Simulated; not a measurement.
# V2CF2 MXene bilayer (AA) in a perpendicular field, part 2 of 4

Aim: how the V2CF2 MXene bilayer (AA) screens a field along its normal, and what the field does to its bands. A positive field points along +c.

Plane-wave DFT, r2SCAN-D4, built-in PAW (the session's first sound run).

So far. Step 2 (Relaxation): The lattice constant a goes from 3.012 to 2.972 Å.

**3. Single point, field 0**

A sawtooth potential applies the field, turning back in the middle of the vacuum. With the dipole correction the typed value is the field outside the slab. The induced dipole is small, so the SCF threshold is tight.

The cell differs from the one that the last finished run ended in (c 52.956 → 29.534 Å).

The input, input.yaml:

```yaml
crystal:
  lattice:
    - [2.9715672321, 0.0, 0.0]
    - [-1.485783616, 2.573452712, 0.0]
    - [0.0, 0.0, 29.5344009827]
  atoms:
    - { symbol: F, position: [0.3333333333, 0.6666666667, 0.3047293902], spin: 0.03 }
    - { symbol: V, position: [0.6666666667, 0.3333333333, 0.3468446724], spin: 0.95 }
    - { symbol: C, position: [0.0, 0.0, 0.3827134843] }
    - { symbol: V, position: [0.3333333333, 0.6666666667, 0.418583689], spin: -0.95 }
    - { symbol: F, position: [0.6666666667, 0.3333333333, 0.4605390503], spin: -0.03 }
    - { symbol: F, position: [0.3333333333, 0.6666666667, 0.5394609585], spin: -0.03 }
    - { symbol: V, position: [0.6666666667, 0.3333333333, 0.5814163188], spin: -0.95 }
    - { symbol: C, position: [0.0, 0.0, 0.6172865184] }
    - { symbol: V, position: [0.3333333333, 0.6666666667, 0.6531553275], spin: 0.95 }
    - { symbol: F, position: [0.6666666667, 0.3333333333, 0.6952706098], spin: 0.03 }
magnetization:
  spin_polarized: true
kpoints:
  mp_grid: { grid: [18, 18, 1] }
  band_path:
    path: [[0, 0, 0], [0.5, 0, 0], [0.33333333, 0.33333333, 0], [0, 0, 0]]
    npoints: 16
hamiltonian:
  xc: r2scan
  dispersion: d4
scf:
  occupations: { method: fermi_dirac, width: 0.02585 }
  convergence: { dr2_threshold: 1.0e-10 }
efield:
  axis: 3
  dipole_correction: true
  ramp_position: 0.97
  ramp_width: 0.06
  amplitude: 0
output:
  dos: { projected: true, e_range: [-6, 5] }
  bader: true
  write_potential: true
  write_density: true
  volumetric_format: npy
  elf: true
```

Launch:

```bash
$ dft run input.yaml --threads 8 --pin off --max-ram 12288MiB --backend cpu --events-out ev --progress --plain --runs-dir out
```

Numbers of over 12 decimals in the logs are rounded to 6 here.

The log of the run:

```text
[...]
Crystal: 10 atoms, lattice volume = 225.855 Å³
Basis set: ecut = 500 eV, 5843 PW (Γ), exchange–correlation on 96×96×864 points (64 copies of the dense FFT grid, shifted against one another)
Bands: 56, of which v1, the nominal top of the filled ones, is band 44 counted from 1 (43 counted from 0)
Symmetry: 6 space group operations
k-points: 37 of 324 (time reversal used)
[...]
Starting moments: Σ|m| = 3.92 μB on 8 of 10 sites
[...]
SCF iter   1: F=—  HF=-15423.504832 eV  |F-HF|=—  |Δ(HF+E_count)|=         —  Δρ=5.45e-2 (↑5.45e-2 ↓5.45e-2)  dr2=4.19e1  dr2_τ=6.63e-1  dr2_m=1.45e-1  M=-0.001 μB ∫|m|=2.993 μB  β_m=0.30  ethr=3.10e-3  p=0.000 e·Å  D=2.46e-13 V/Å  ΔV_dip=-0.00 eV  dr2_dipole=2.87e-7  V_vac-E_F(+/−)=6.84/6.84 eV  ⟨swp⟩=8.4  Hψ=18206  notcnv=0  defer=23
[...]
efield: sawtooth ramp at fractional position 0.9700 (set: `efield.ramp_position`, or a place that a band, a saddle search or an elastic batch's reference lends), width 0.0600; the density the first Hamiltonian is built on has a dipole p = 0.000 e·Å; the dipole correction subtracts the counter field D = 2.46e-13 V/Å, which shifts the + side's vacuum level by -0.00 eV against the − side's; the planar-averaged density in the ramp window peaks in size at 1.9e-6 e/Å³
[...]
SCF iter   2: F=—  HF=-15418.072234 eV  |F-HF|=—  |Δ(HF+E_count)|=    5.43e0  Δρ=2.82e-2 (↑2.82e-2 ↓2.81e-2)  dr2=1.13e1  dr2_τ=9.07e-2  dr2_m=3.49e-2  M=-0.005 μB ∫|m|=3.232 μB  β_m=0.30  ethr=3.10e-3  p=-0.000 e·Å  D=-1.46e-5 V/Å  ΔV_dip=0.00 eV  dr2_dipole=2.17e-8  V_vac-E_F(+/−)=5.64/5.64 eV  ⟨swp⟩=4.0  Hψ=11386  notcnv=0  defer=204  κ⁻¹=1.0e0(r=1)
[...]
SCF iter  42: F=-15418.416333 eV  HF=-15418.416333 eV  |F-HF|=3.82e-11  |Δ(HF+E_count)|=    0.00e0  Δρ=4.27e-8 (↑4.27e-8 ↓3.97e-8)  dr2=1.80e-11  dr2_τ=1.49e-13  dr2_m=2.39e-12  M=-0.004 μB ∫|m|=5.020 μB  ethr=1.00e-12  p=0.000 e·Å  D=3.45e-8 V/Å  ΔV_dip=-0.00 eV  dr2_dipole=6.00e-12  V_vac-E_F(+/−)=5.34/5.34 eV  ⟨swp⟩=1.6  Hψ=9075  notcnv=0
SCF 1 converged in 42 iterations: F = -15418.416333 eV  dr2 = 1.80e-11
[...]
NSCF: frozen V_eff on 49 k-points
efield: sawtooth ramp at fractional position 0.9700 (kept from the solve that this one continues, or follows in the run), width 0.0600; the density the first Hamiltonian is built on has a dipole p = 0.000 e·Å; the dipole correction subtracts the counter field D = 3.45e-8 V/Å, which shifts the + side's vacuum level by -0.00 eV against the − side's; the planar-averaged density in the ramp window peaks in size at 1.5e-6 e/Å³
SCF converged after 42 iterations
Magnetization: -0.0043 μB (43.9978 up, 44.0022 down)
Absolute magnetization: 5.0205 μB (∫|ρ↑−ρ↓|, with the PAW one-centre terms)
[...]
Per-site moments (μB) at R_I (Å): [(0.027267, 0.874127), (0.946409, 0.831743), (-7.643826337666553e-5, 0.831743), (-0.948080, 0.831752), (-0.027222, 0.872985), (-0.027222, 0.872985), (-0.948078, 0.831752), (-7.643405856110464e-5, 0.831743), (0.946407, 0.831743), (0.027267, 0.874127)]
Free energy (F): -15418.416333 eV
[...]
Internal energy: -15418.406804 eV  (E = F + TS)
E sigma→0 (E₀):  -15418.411569 eV
Entropy (-TS):   -0.009529 eV (-0.953 meV/atom)
Fermi energy:    2.718732 eV
Dipole field:    D = -0.000003 V/Å  (p = -0.000004 e·Å, saw-weighted, corrected)
Work function:   Φ+ = 5.3430 eV   Φ− = 5.3429 eV
Levels:          The Fermi level and band energies are counted from a zero that moves with the ramp; work functions are not
[...]
--- Band table (eV; the first three rows and the last of 74) ---
  k-point 0 ↑: bands = [... 40 lower, 1.4690, 1.4690, 1.4710, 1.4710, 2.2821, 2.2919, 3.7092, 3.7092, ... 8 higher]
  k-point 1 ↑: bands = [... 40 lower, 1.4522, 1.4540, 1.5261, 1.5282, 2.3000, 2.3094, 3.7031, 3.7085, ... 8 higher]
  k-point 2 ↑: bands = [... 40 lower, 1.3727, 1.3767, 1.6815, 1.6837, 2.3613, 2.3692, 3.6920, 3.7215, ... 8 higher]
  k-point 36 ↓: bands = [... 40 lower, 2.1375, 2.1567, 2.4398, 2.4398, 2.7818, 2.7818, 4.3294, 4.3294, ... 8 higher]
--- Bader charges: 10 sites ---
  site symbol  charge [e]  shift [e]    m [muB]
     0      F     -0.7585     0.0005     0.0485
     1      V      1.6485     0.0006     1.1340
     2      C     -1.7797     0.0002    -0.0001
     3      V      1.6489     0.0006    -1.1358
     4      F     -0.7592     0.0005    -0.0487
     5      F     -0.7592     0.0005    -0.0487
     6      V      1.6489     0.0006    -1.1358
     7      C     -1.7797     0.0002    -0.0001
     8      V      1.6485     0.0006     1.1340
     9      F     -0.7585     0.0005     0.0485
  estimated error of the sums over rays = 7.3e-4 e
```

Wall time 2.7 min (8 threads of Intel Xeon Platinum 8559C (Emerald Rapids), shared host); peak memory 3.3 GiB; 20 min of CPU time.

Reading the cycles: dr2 is the Hartree energy of the density residual (eV), the measure of convergence; HF is the Harris–Foulkes estimate of the energy, which meets the free energy F at convergence.

Numbers from this step:

```yaml
energy_at_zero_smearing: -15418.4116 eV
work_function_upper_face: 5.343 eV
dipole_along_the_normal: -3.83e-6 e·Å
```

Running mean over a fixed 2.6 Å (it still follows the layers) of the planar mean; the ramp of the sawtooth is left out. Electron's electrostatic potential energy less the Fermi level against z:

```
z (Å)  electron's electrostatic potential energy less the Fermi level (eV)
    4                                                                 5.34
    5                                                                 5.34
    6                                                                 5.34
    7                                                                 5.22
    8                                                                 2.03
    9                                                                -3.77
   10                                                                -9.47
   11                                                                -11.4
   12                                                                -10.8
   13                                                                -7.61
   14                                                                -1.39
   15                                                                0.164
   16                                                                -4.28
   17                                                                -9.72
   18                                                                -11.5
   19                                                                -10.7
   20                                                                -7.17
   21                                                               -0.765
   22                                                                 4.08
   23                                                                 5.32
   24                                                                 5.34
   25                                                                 5.34
   26                                                                 5.34
```

The density of states has structure finer than the step of the table below, so its rows give means over 0.2 eV, whole bins alone (the curve runs from -6 to 1.83 eV). Peaks (eV: height): total -5.37: 12.4, -4.13: 31.8, -1.34: 7.63, 0.51: 22.3, 1.39: 23.9, 1.69: 20.6; up -5.42: 6.04, -4.35: 4.87, -4.13: 15.4, -0.29: 4.86, 0.51: 8.98, 1.47: 12.6, 1.69: 10.4; down -5.37: 6.42, -4.13: 16.4, -1.34: 3.97, 0.51: 13.3, 1.39: 14.5, 1.72: 10.9.

The density of states by energy, zero at the Fermi level; means over each step; values in states/eV a cell:

| energy (eV) | total | up | down |
| --- | --- | --- | --- |
| -5.6 | 0 | 0 | 0 |
| -5.4 | 7.51 | 3.68 | 3.82 |
| -5.2 | 4.56 | 2.28 | 2.28 |
| -5.0 | 3.92 | 1.96 | 1.96 |
| -4.8 | 3.38 | 1.68 | 1.69 |
| -4.6 | 3.30 | 1.65 | 1.65 |
| -4.4 | 4.80 | 2.46 | 2.35 |
| -4.2 | 18.1 | 8.91 | 9.18 |
| -4.0 | 7.27 | 3.53 | 3.74 |
| -3.8 | 3.74 | 1.86 | 1.87 |
| -3.6 | 1.80 | 0.894 | 0.906 |
| -3.4 | 0.158 | 0.0782 | 0.0797 |
| -3.2 | 0 | 0 | 0 |
| -3.0 | 0 | 0 | 0 |
| -2.8 | 0 | 0 | 0 |
| -2.6 | 0.0108 | 0.00629 | 0.00455 |
| -2.4 | 1.27 | 0.629 | 0.638 |
| -2.2 | 1.80 | 0.898 | 0.898 |
| -2.0 | 2.09 | 1.04 | 1.04 |
| -1.8 | 2.38 | 1.19 | 1.19 |
| -1.6 | 2.83 | 1.42 | 1.42 |
| -1.4 | 4.64 | 2.30 | 2.34 |
| -1.2 | 3.31 | 1.69 | 1.62 |
| -1.0 | 3.73 | 1.86 | 1.88 |
| -0.8 | 3.58 | 1.78 | 1.80 |
| -0.6 | 2.84 | 1.45 | 1.39 |
| -0.4 | 4.30 | 2.17 | 2.13 |
| -0.2 | 5.14 | 2.65 | 2.49 |
| 0.0 | 4.68 | 2.34 | 2.34 |
| 0.2 | 5.70 | 2.83 | 2.87 |
| 0.4 | 7.38 | 3.56 | 3.82 |
| 0.6 | 4.06 | 1.99 | 2.07 |
| 0.8 | 0 | 0 | 0 |
| 1.0 | 4.33 | 2.04 | 2.29 |
| 1.2 | 8.59 | 4.31 | 4.29 |
| 1.4 | 18.9 | 9.36 | 9.51 |
| 1.6 | 13.2 | 6.63 | 6.56 |

Projected DOS per atom over height of the atomic layer and energy from the Fermi level. Layers: F V C V F F V C V F from below.

Ten even steps from '0' (0.00 states/eV) to '9' (3.24 states/eV), each cell a mean:
```
0909009090
0909009090
0101001010
0303003030
0303003030
0303003030
0202002020
0202002020
0202002020
0202002020
0101001010
0101001010
0000000000
0000000000
0000000000
0010000100
1393113931
0141001410
0121001210
0131001310
0030000300
0000000000
```
Columns: height of the atomic layer (Å) from 9 to 20.5 (not evenly spaced); rows upwards: energy from the Fermi level (eV) from -5.96 to 1.78.

Projected DOS per atom, spin up over height of the atomic layer and energy from the Fermi level. Layers: F V C V F F V C V F from below.

Values in states/eV, 22 rows by 10 columns, each cell a mean:
```
0.06 0.91 0.07 2.36 0.11 0.11 2.36 0.07 0.91 0.06
0.07 1.04 0.05 2.08 0.11 0.11 2.08 0.05 1.04 0.07
0.02 0.29 0.00 0.33 0.03 0.03 0.33 0.00 0.29 0.02
0.03 1.11 0.06 0.08 0.00 0.00 0.08 0.06 1.11 0.03
0.05 1.17 0.05 0.07 0.00 0.00 0.07 0.05 1.17 0.05
0.06 0.98 0.05 0.14 0.01 0.01 0.14 0.05 0.98 0.06
0.04 0.66 0.04 0.14 0.01 0.01 0.14 0.04 0.66 0.04
0.04 0.65 0.03 0.17 0.01 0.01 0.17 0.03 0.65 0.04
0.03 0.64 0.04 0.20 0.02 0.02 0.20 0.04 0.64 0.03
0.03 0.49 0.04 0.20 0.02 0.02 0.20 0.04 0.49 0.03
0.02 0.31 0.03 0.17 0.02 0.02 0.17 0.03 0.31 0.02
0.01 0.22 0.02 0.14 0.02 0.02 0.14 0.02 0.22 0.01
0.00 0.02 0.00 0.01 0.00 0.00 0.01 0.00 0.02 0.00
0.00 0.00 0.00 0.00 0.00 0.00 0.00 0.00 0.00 0.00
0.00 0.01 0.02 0.01 0.00 0.00 0.01 0.02 0.01 0.00
0.04 0.17 0.27 0.11 0.04 0.04 0.11 0.27 0.17 0.04
0.24 0.72 1.56 0.59 0.17 0.17 0.59 1.56 0.72 0.24
0.11 0.38 0.63 0.22 0.09 0.09 0.22 0.63 0.38 0.11
0.03 0.21 0.40 0.14 0.05 0.05 0.14 0.40 0.21 0.03
0.11 0.21 0.49 0.14 0.12 0.12 0.14 0.49 0.21 0.11
0.15 0.20 0.50 0.10 0.14 0.14 0.10 0.50 0.20 0.15
0.00 0.00 0.00 0.00 0.00 0.00 0.00 0.00 0.00 0.00
```
Columns: height of the atomic layer (Å) from 9 to 20.5 (not evenly spaced); rows upwards: energy from the Fermi level (eV) from -5.96 to 1.78.

Projected DOS per atom, spin down over height of the atomic layer and energy from the Fermi level. Layers: F V C V F F V C V F from below.

Ten even steps from '_' (0.00 states/eV) to '@' (2.32 states/eV), each cell a mean:
```
__@@__--____--__@@__
__@@__==____==__@@__
__..__..____..__..__
______==____==______
______++____++______
______==____==______
______::____::______
______::____::______
______::____::______
______::____::______
______..____..______
____________________
____________________
____________________
____________________
____..________..____
__::**::____::**::__
__..::..____..::..__
____..________..____
____::________::____
____::________::____
____________________
```
Columns: height of the atomic layer (Å) from 9 to 20.5 (not evenly spaced); rows upwards: energy from the Fermi level (eV) from -5.96 to 1.78.

Deep bands are left out, so band numbers here count from the lowest band kept and differ from the log's. Electronic bands along the path, in eV, zero at the Fermi level; # counts the bands kept:

```csv
point,up #21,up #22,up #23,up #24,down #21,down #22,down #23,down #24
Γ,-1.25,-1.25,-0.44,-0.43,-1.25,-1.25,-0.45,-0.42
halfway,-0.43,-0.43,-0.04,-0.03,-0.44,-0.43,-0.05,-0.01
M,0.32,0.32,0.57,0.57,0.31,0.31,0.56,0.56
halfway,0.04,0.04,0.44,0.44,0.03,0.04,0.42,0.45
K,-0.27,-0.27,0.06,0.06,-0.28,-0.28,0.06,0.06
halfway,-1.03,-1.02,0.27,0.27,-1.02,-1.02,0.26,0.28
Γ,-1.25,-1.25,-0.44,-0.43,-1.25,-1.25,-0.45,-0.42
```

Site moment by atom:

```csv
atom,site moment (μB)
F1,0.027
V2,0.946
C3,0.000
V4,-0.948
F5,-0.027
F6,-0.027
V7,-0.948
C8,0.000
V9,0.946
F10,0.027
```

Spin density in the ca plane at fractional y = 0.333, with atoms of V and F within 0.2 Å of it.

Ten even steps from '0' (-1.3 e/Å³) to '9' (1.2 e/Å³), each cell a mean:
```
55555555555555555555555565555555555555555444
55555555555555555555556886555555555555554421
55555555555555555555556997555555545555554310
55555555555555555555556776555555555555554432
55555555555555555555555555555555555555555444
55555555555555555555555555555445555555555555
55555555555555555555555555555444555555555555
55555555555555555555555555555445555555555555
```
Columns run along c (16.0 Å, from fractional 0.05 to 0.60 of the cell), rows up along a (3.0 Å). Atoms in or near the plane, at fractional coordinates: V at (0.35, 0.67), F at (0.46, 0.67), V at (0.58, 0.67).

Valence density in the ca plane at fractional y = 0.333, with atoms of V and F within 0.2 Å of it. It is the smooth field of the valence electrons, not physical close to the nuclei.

Ten steps, logarithmic in the rise over the least value, from '0' (0 e/Å³) to '9' (13 e/Å³), each cell a mean:
```
00000000000000000123554322223453100112455432
00000000000000000126997321125786300013799632
00000000000000000037998421126897310013799732
00000000000000000126886322124786200012688632
00000000000000001123554332222443100112355332
00000000000000001222223333332111001222222333
00000000000000012322123333432100001232222333
00000000000000001222223333322211000122222333
```
Columns run along c (16.0 Å, from fractional 0.09 to 0.64 of the cell), rows up along a (3.0 Å). Atoms in or near the plane, at fractional coordinates: V at (0.35, 0.67), F at (0.46, 0.67), V at (0.58, 0.67).

Electrostatic potential energy in the ca plane at fractional y = 0.333, with atoms of V and F within 0.2 Å of it. With pseudopotentials it is smooth inside the atoms' cores, unlike the true potential.

Ten even steps from '0' (-31 eV) to '9' (8 eV), each cell a mean:
```
99999999999999999874113788777668999987311478
99999999999999999850010488885003999985010058
99999999999999999850220388884001899984021048
99999999999999999861001588886104999985000168
99999999999999999875224787777779999987422578
99999999999999999987777776557899999998777777
99999999999999999988888775346899999998888877
99999999999999999987767776557899999998767777
```
Columns run along c (16.0 Å, from fractional 0.09 to 0.64 of the cell; values clipped at the 3rd and 97th percentile), rows up along a (3.0 Å). Atoms in or near the plane, at fractional coordinates: V at (0.35, 0.67), F at (0.46, 0.67), V at (0.58, 0.67).

The work function of the upper face is 5.34 eV.

**4. Atoms held, field 0.03 V/Å**

input.yaml: that of step 3 with these lines changed.

```diff
@@ -34,6 +34,4 @@
   ramp_width: 0.06
-  amplitude: 0
+  amplitude: 0.03
 output:
-  dos: { projected: true, e_range: [-6, 5] }
-  bader: true
   write_potential: true
@@ -41,2 +39 @@
   volumetric_format: npy
-  elf: true
```

The log of the run:

```text
[...]
Crystal: 10 atoms, lattice volume = 225.855 Å³
Basis set: ecut = 500 eV, 5843 PW (Γ), exchange–correlation on 96×96×864 points (64 copies of the dense FFT grid, shifted against one another)
Bands: 56, of which v1, the nominal top of the filled ones, is band 44 counted from 1 (43 counted from 0)
Symmetry: 6 space group operations
[...]
k-point 0 ↑: bands = [... 40 lower, 1.4689, 1.4689, 1.4710, 1.4710, 2.2819, 2.2920, 3.7092, 3.7092, ... 8 higher]
  k-point 1 ↑: bands = [... 40 lower, 1.4521, 1.4540, 1.5260, 1.5282, 2.2999, 2.3095, 3.7030, 3.7085, ... 8 higher]
  k-point 2 ↑: bands = [... 40 lower, 1.3726, 1.3767, 1.6814, 1.6838, 2.3611, 2.3693, 3.6919, 3.7214, ... 8 higher]
  k-point 36 ↓: bands = [... 40 lower, 2.1375, 2.1567, 2.4396, 2.4401, 2.7817, 2.7818, 4.3287, 4.3302, ... 8 higher]
[key lines of the parts left out:]
SCF converged after 48 iterations
Magnetization: -0.0043 μB (43.9978 up, 44.0022 down)
Free energy (F): -15418.416558 eV
Fermi energy:    2.718718 eV
Dipole field:    D = 0.011995 V/Å  (p = 0.014972 e·Å, saw-weighted, corrected)
```

Wall time 2.9 min (8 threads); peak memory 3.4 GiB; 21 min of CPU time.

The dipole is 0.0150 e·Å.

**5. Single point, field -0.03 V/Å**

input.yaml: that of step 4 with these lines changed.

```diff
@@ -34,3 +34,3 @@
   ramp_width: 0.06
-  amplitude: 0.03
+  amplitude: -0.03
 output:
```

The log of the run:

```text
[...]
Crystal: 10 atoms, lattice volume = 225.855 Å³
Basis set: ecut = 500 eV, 5843 PW (Γ), exchange–correlation on 96×96×864 points (64 copies of the dense FFT grid, shifted against one another)
Bands: 56, of which v1, the nominal top of the filled ones, is band 44 counted from 1 (43 counted from 0)
Symmetry: 6 space group operations
[...]
k-point 0 ↑: bands = [... 40 lower, 1.4689, 1.4689, 1.4710, 1.4710, 2.2819, 2.2920, 3.7092, 3.7092, ... 8 higher]
  k-point 1 ↑: bands = [... 40 lower, 1.4521, 1.4540, 1.5260, 1.5282, 2.2999, 2.3095, 3.7030, 3.7085, ... 8 higher]
  k-point 2 ↑: bands = [... 40 lower, 1.3726, 1.3767, 1.6814, 1.6838, 2.3611, 2.3693, 3.6919, 3.7214, ... 8 higher]
  k-point 36 ↓: bands = [... 40 lower, 2.1375, 2.1567, 2.4396, 2.4401, 2.7817, 2.7818, 4.3287, 4.3302, ... 8 higher]
[key lines of the parts left out:]
SCF converged after 44 iterations
Magnetization: -0.0043 μB (43.9978 up, 44.0022 down)
Free energy (F): -15418.416558 eV
Fermi energy:    2.718718 eV
Dipole field:    D = -0.011997 V/Å  (p = -0.014974 e·Å, saw-weighted, corrected)
```

Elapsed: 2.6 min, on 8 threads; peak memory 3.4 GiB; 19 min of CPU time.

The dipole is -0.0150 e·Å.

**6. Atoms held, field 0.15 V/Å**

input.yaml: that of step 5 with these lines changed.

```diff
@@ -32,5 +32,5 @@
   dipole_correction: true
-  ramp_position: 0.97
-  ramp_width: 0.06
-  amplitude: -0.03
+  ramp_position: 0.9414
+  ramp_width: 0.1172
+  amplitude: 0.15
 output:
```

The log of the run:

```text
[...]
Crystal: 10 atoms, lattice volume = 225.855 Å³
Basis set: ecut = 500 eV, 5843 PW (Γ), exchange–correlation on 96×96×864 points (64 copies of the dense FFT grid, shifted against one another)
Bands: 56, of which v1, the nominal top of the filled ones, is band 44 counted from 1 (43 counted from 0)
Symmetry: 6 space group operations
[...]
k-point 0 ↑: bands = [... 40 lower, 1.4677, 1.4677, 1.4719, 1.4719, 2.2796, 2.2936, 3.7087, 3.7087, ... 8 higher]
  k-point 1 ↑: bands = [... 40 lower, 1.4505, 1.4552, 1.5246, 1.5292, 2.2975, 2.3112, 3.7024, 3.7086, ... 8 higher]
  k-point 2 ↑: bands = [... 40 lower, 1.3710, 1.3779, 1.6796, 1.6852, 2.3584, 2.3714, 3.6915, 3.7212, ... 8 higher]
  k-point 36 ↓: bands = [... 40 lower, 2.1371, 2.1566, 2.4384, 2.4409, 2.7812, 2.7819, 4.3255, 4.3333, ... 8 higher]
[key lines of the parts left out:]
SCF converged after 45 iterations
Magnetization: -0.0039 μB (43.9980 up, 44.0020 down)
Free energy (F): -15418.421948 eV
Fermi energy:    2.718388 eV
Dipole field:    D = 0.059979 V/Å  (p = 0.074863 e·Å, saw-weighted, corrected)
```

Run time: 2.8 min. Hardware: 8 threads; peak memory 3.4 GiB.

The dipole is 0.0749 e·Å.

[end of part 2 of 4]

[Logs are printed without paths, hosts, clocks, repeated set-up lines and the standing remarks that a program may print on its own settings, such as how far it seeks lower states.]

[Hosts, paths, dates, database ids (printed as entryN), source tags and the programs' standing remarks are cut or masked in the printed files.]

[Maps of the electrostatic potential energy from the program leave out the sawtooth potential of an applied field or a dipole correction, so their vacuum need not be flat; planar profiles and work functions include it.]
